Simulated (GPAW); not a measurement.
```
! title: 1T-TaSeTe monolayer: simulated STM images
! method: GPAW, PAW setups; slab in vacuum (and 1 further level or step)
! program: GPAW 26.7.0
! settings of one run: mode pw, cutoff 400 eV, PBE, k mesh (9, 9), fermi-dirac smearing, smearing width 0.05 eV, nbands 160, dipole on, probe 6.8 Å, height 3.5 Å, vac 9 Å, STM (-1.5, 2) V
! cost: 2 runs, 4.9 min in all on 1 thread of Intel Xeon 6975P-C (Granite Rapids), shared host (the runs of this entry)
! notes: The images are of Tersoff-Hamann type: an s-wave tip, no tip-sample forces, heights closer than in a microscope. The relaxation of atoms and cell ran in a fully periodic cell without the dipole layer, so the atoms of this polar layer felt a small spurious field. The cell holds an odd number of electrons, so without spin polarisation it must come out metallic and without a moment, whatever its true state. The layer’s cell and atoms come from the relaxation; spin-orbit coupling and temperature are left out.
! work function, upper and lower face: 4.697 and 4.289 eV
! dipole along the normal: -0.0255 e Å
! corrugation at -1.5 V: 0.623 Å
! corrugation at 2 V: 0.189 Å
CELL_PARAMETERS angstrom
3.59402 0.00000 0.00000
-1.79701 3.11252 0.00000
0.00000 0.00000 21.48080
ATOMIC_POSITIONS crystal
Te 0.66667 0.33333 0.41898
Ta 0.00000 0.00000 0.50730
Se 0.33333 0.66667 0.58102
```

[Logs are printed without paths, hosts, clocks, repeated set-up lines and the standing remarks that a program may print on its own settings, such as how far it seeks lower states.]

[Hosts, paths, dates, database ids (printed as entryN), source tags and the programs' standing remarks are cut or masked in the printed files.]
